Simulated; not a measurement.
# Cu-Ni stack of (100) layers: lattice stability ahead of a resistivity run, part 3 of 3

Question: is the lattice of Cu-Ni stack of (100) layers stable, and if so, what are its coupling constant and resistivity?

DFT PBEsol, scalar-relativistic, plane waves, PAW.

So far, lowest on path (cm⁻¹): step 4 (phonons by linear response: q 2×2×1, k 6×6×1) -28.1.

## 6. Electron–phonon run: q 6×6×1, k 18×18×1, scattering 24×24×1

The next rung changes the q mesh, which sets the reach of the force constants and couplings; the k mesh of the density and its response; the scattering mesh, which samples the Fermi surface.

Contents of input.yaml:

```yaml
crystal:
  lattice:
    - [2.3554164117, 0.0, 0.0]
    - [0.0, 2.3554164117, 0.0]
    - [0.0, 0.0, 27.3200001408]
  atoms:
    - { symbol: Cu, position: [0.0, 0.0, 0.2004103912] }
    - { symbol: Ni, position: [0.5, 0.5, 0.2666467074], spin: 0.47 }
  periodic: [true, true, false]
kpoints:
  mp_grid: { grid: [18, 18, 1] }
hamiltonian:
  xc: pbesol
scf:
  occupations: { method: gaussian, width: 0.15 }
output:
  eigenvalues: true
  populations: true
magnetization:
  spin_polarized: true
phonons:
  method: dfpt
  qmesh: [6, 6, 1]
  temperatures: { t_max: 1000, t_step: 50 }
  qpath:
    path: [[0.0, 0.0, 0.0], [0.0, 0.5, 0.0], [0.5, 0.5, 0.0], [0.0, 0.0, 0.0]]
    npoints: 10
  electrical_resistivity:
    mesh: [24, 24, 1]
    temperatures: [20.0, 50.0, 77.0, 100.0, 150.0, 200.0, 300.0, 400.0, 600.0, 800.0]
```

Launch:

```sh
$ dft run input.yaml --threads 4 --pin off --max-ram 16384MiB --backend cpu --events-out ev --progress --plain --runs-dir out
```

What it wrote:

```text
[the first part of the log is left out]
--- Band table (eV; the first three rows and the last of 110) ---
  k-point 0 ↑: bands = ["-117.1047", "-107.8362", "-74.5901", "-74.5792", "-74.5792", "-68.3774", "-68.3774", "-68.1684", "-13.1673", "-10.1718", "-9.2434", "-8.1908", "-7.2792", "-7.0636", "-7.0636", "-6.4781", "-6.4408", "-5.5858", "-5.5858", "-5.4047", "-4.3374", "-0.3447", "0.0428"]
  k-point 1 ↑: bands = ["-117.1042", "-107.8355", "-74.5897", "-74.5835", "-74.5788", "-68.3838", "-68.3769", "-68.1678", "-13.0807", "-10.1022", "-9.2152", "-8.1622", "-7.3154", "-7.1084", "-7.0588", "-6.4718", "-6.3794", "-5.7440", "-5.5812", "-5.4324", "-4.0974", "-0.2638", "0.1288"]
  k-point 2 ↑: bands = ["-117.1030", "-107.8334", "-74.5962", "-74.5885", "-74.5778", "-68.4023", "-68.3754", "-68.1659", "-12.8252", "-9.9077", "-9.1267", "-8.0853", "-7.4462", "-7.1340", "-7.0457", "-6.5580", "-6.2288", "-5.9580", "-5.5751", "-5.5057", "-3.5628", "-0.0215", "0.3862"]
  k-point 54 ↓: bands = ["-117.0571", "-107.2612", "-74.6907", "-74.6907", "-74.5456", "-68.0225", "-68.0225", "-67.6741", "-9.5925", "-8.9201", "-8.6501", "-8.6501", "-6.5032", "-6.2495", "-6.2495", "-5.8206", "-5.2365", "-4.2136", "0.1209", "0.1209", "4.9313", "4.9313", "5.8761"]
--- Phonons (Γ-DFPT): 4 representative perturbations + reference (Σ response iterations 18) ---
  ASR residual: 1.339e-4 → 0.000e0 eV/Å²; symmetrization residual: 7.219e-8 eV/Å²
  ASR residual per site (eV/Å²): 2.31e-5 1.34e-4
  Γ frequencies (cm⁻¹): 0.00 0.00 0.00 143.71 143.71 226.23
--- Phonons (arbitrary-q DFPT): 10 irreducible q on the 6×6×1 mesh ---
  q = [0.0000, 0.0000, 0.0000] (star 1, of the zone-centre solve; hermiticity 2.51e-8, symmetrization 8.44e-12): -0.00 0.00 0.00 143.71 143.71 226.23
  q = [0.0000, 0.1667, 0.0000] (star 4, 6 solved perturbations on 180 of 324 k-point pairs; hermiticity 2.01e-8, symmetrization 4.35e-10): -26.42 37.78 126.83 131.42 196.91 226.78
  q = [0.0000, 0.3333, 0.0000] (star 4, 6 solved perturbations on 180 of 324 k-point pairs; hermiticity 1.25e-8, symmetrization 1.38e-10): -34.68 86.16 96.53 162.56 250.55 265.47
  q = [0.0000, -0.5000, 0.0000] (star 2, 6 solved perturbations on 100 of 324 k-point pairs; hermiticity 7.32e-9, symmetrization 6.21e-12): 41.86 55.86 130.03 141.13 271.81 292.50
  q = [0.1667, 0.1667, 0.0000] (star 4, 4 solved perturbations in 990 linear systems a pass and spin channel, the states on 324 of 324 k-point pairs; hermiticity 3.41e-8, symmetrization 2.63e-10): 45.08 124.58 129.38 182.68 192.45 225.97
  q = [0.1667, 0.3333, 0.0000] (star 8, 6 solved perturbations on 324 of 324 k-point pairs: no pair is spared here; hermiticity 1.54e-8, symmetrization 2.12e-11): 86.89 130.00 165.82 168.01 245.43 261.95
  q = [0.1667, -0.5000, 0.0000] (star 4, 6 solved perturbations on 180 of 324 k-point pairs; hermiticity 4.86e-9, symmetrization 8.56e-12): 129.53 131.53 149.12 149.39 268.89 289.96
  q = [0.3333, 0.3333, 0.0000] (star 4, 4 solved perturbations in 990 linear systems a pass and spin channel, the states on 324 of 324 k-point pairs; hermiticity 1.27e-8, symmetrization 5.37e-12): 109.03 163.39 206.36 224.05 257.16 259.11
  q = [0.3333, -0.5000, 0.0000] (star 4, 6 solved perturbations on 180 of 324 k-point pairs; hermiticity 5.76e-9, symmetrization 3.10e-11): 139.39 147.98 215.84 229.43 265.78 286.31
  q = [-0.5000, -0.5000, 0.0000] (star 1, 4 solved perturbations in 310 linear systems a pass and spin channel, the states on 100 of 324 k-point pairs; hermiticity 5.12e-9, symmetrization 3.33e-12): 146.18 152.43 240.37 240.37 288.19 288.19
  sum rule: each row above includes the acoustic sum rule's correction from the zone centre's row sums; it moved no ω² by more than (0.79 cm⁻¹)²
  mesh force constants: q→R imaginary residual 1.44e-18; ASR residual 1.339e-4 → 0.000e0 eV/Å²; symmetrization residual 3.553e-15 eV/Å²
  interpolated dispersion: 31 rows × 6 modes
  density of states and harmonic sums: on the 30×30×1 q-mesh, interpolated from the force constants of a 6×6×1 supercell (no non-analytic term)
  largest difference from the sums on the solved wave vectors: F 5.61e-2 eV, S 7.30e-5 and C_V 1.72e-5 eV/K
  zero-point energy: 0.063297 eV/cell   skipped modes (ω ≤ 0): 21, of them read as no rigid motion or as one in doubt: 18 (1.067e-1 modes/cell left out, lowest -36.84 cm⁻¹)   left out of the sums: 1.83e-2 of the cell's modes: C_V's classical limit lies that fraction below 3 k_B per atom; for a crystal, a wire or a layer, F and S can be off by more, and a phonons.interpolated_qmesh denser along its periods is the remedy for the sampling
--- Löwdin populations: 2 sites ---
  site symbol       q [e]    m [muB]
     0     Cu     18.7869     0.0137
     1     Ni     17.8643     0.4352
  spilling = 0.009427 (of n_electrons = 37.000000)
Error: electrical resistivity: the mode of lowest frequency at the wavevector [0.0000, 0.2917, 0.0000] is imaginary, -36.98 cm⁻¹ (written negative): the force constants describe an unstable lattice; relax the structure, enlarge phonons.supercell (under dfpt, kpoints.mp_grid), or, with a block electrical_resistivity or superconductivity, name a file of force constants under which the crystal is stable (phonons.electron_phonon_force_constants)
The harmonic force constants that this run solved are whole in <dir>
```

Run time: 32 min. Hardware: 4 threads of Arm Neoverse V1, shared host; peak memory 4.8 GiB.

The run ended with an error.

The program's message: “electrical resistivity: the mode of lowest frequency at the wavevector [0.0000, 0.2917, 0.0000] is imaginary, -36.98 cm⁻¹ (written negative): the force constants describe an unstable lattice; relax th …”

The run stops because a mode is imaginary on the scattering mesh, where no scattering rate is defined; denser k meshes, other smearings and, between solved wavevectors, finer q meshes show whether the instability is real.

## 7. Results

| Item | Value |
| --- | --- |
| lowest mode solved in a later run, q 6×6×1, k 18×18×1, scattering 24×24×1 | 34.7i cm⁻¹ |
| phonon run of the rows without a label of their own | PBEsol, q 2×2×1, k 6×6×1 |
| softest mode on the q mesh | 36.2 cm⁻¹ at q = (0.5, 0, 0) |
| highest frequency, solved or plainly interpolated | 293 cm⁻¹ |

What this shows: No coupling constant or resistivity was obtained: the scattering run stopped at an imaginary mode. The magnetic order is the one that this small cell was started in and need not be the ground state. The structure was built by hand as an ordered model, and its stability against other phases was not tested.

[Logs are printed without paths, hosts, clocks, repeated set-up lines and the standing remarks that a program may print on its own settings, such as how far it seeks lower states.]

[Hosts, paths, dates, database ids (printed as entryN), source tags and the programs' standing remarks are cut or masked in the printed files.]
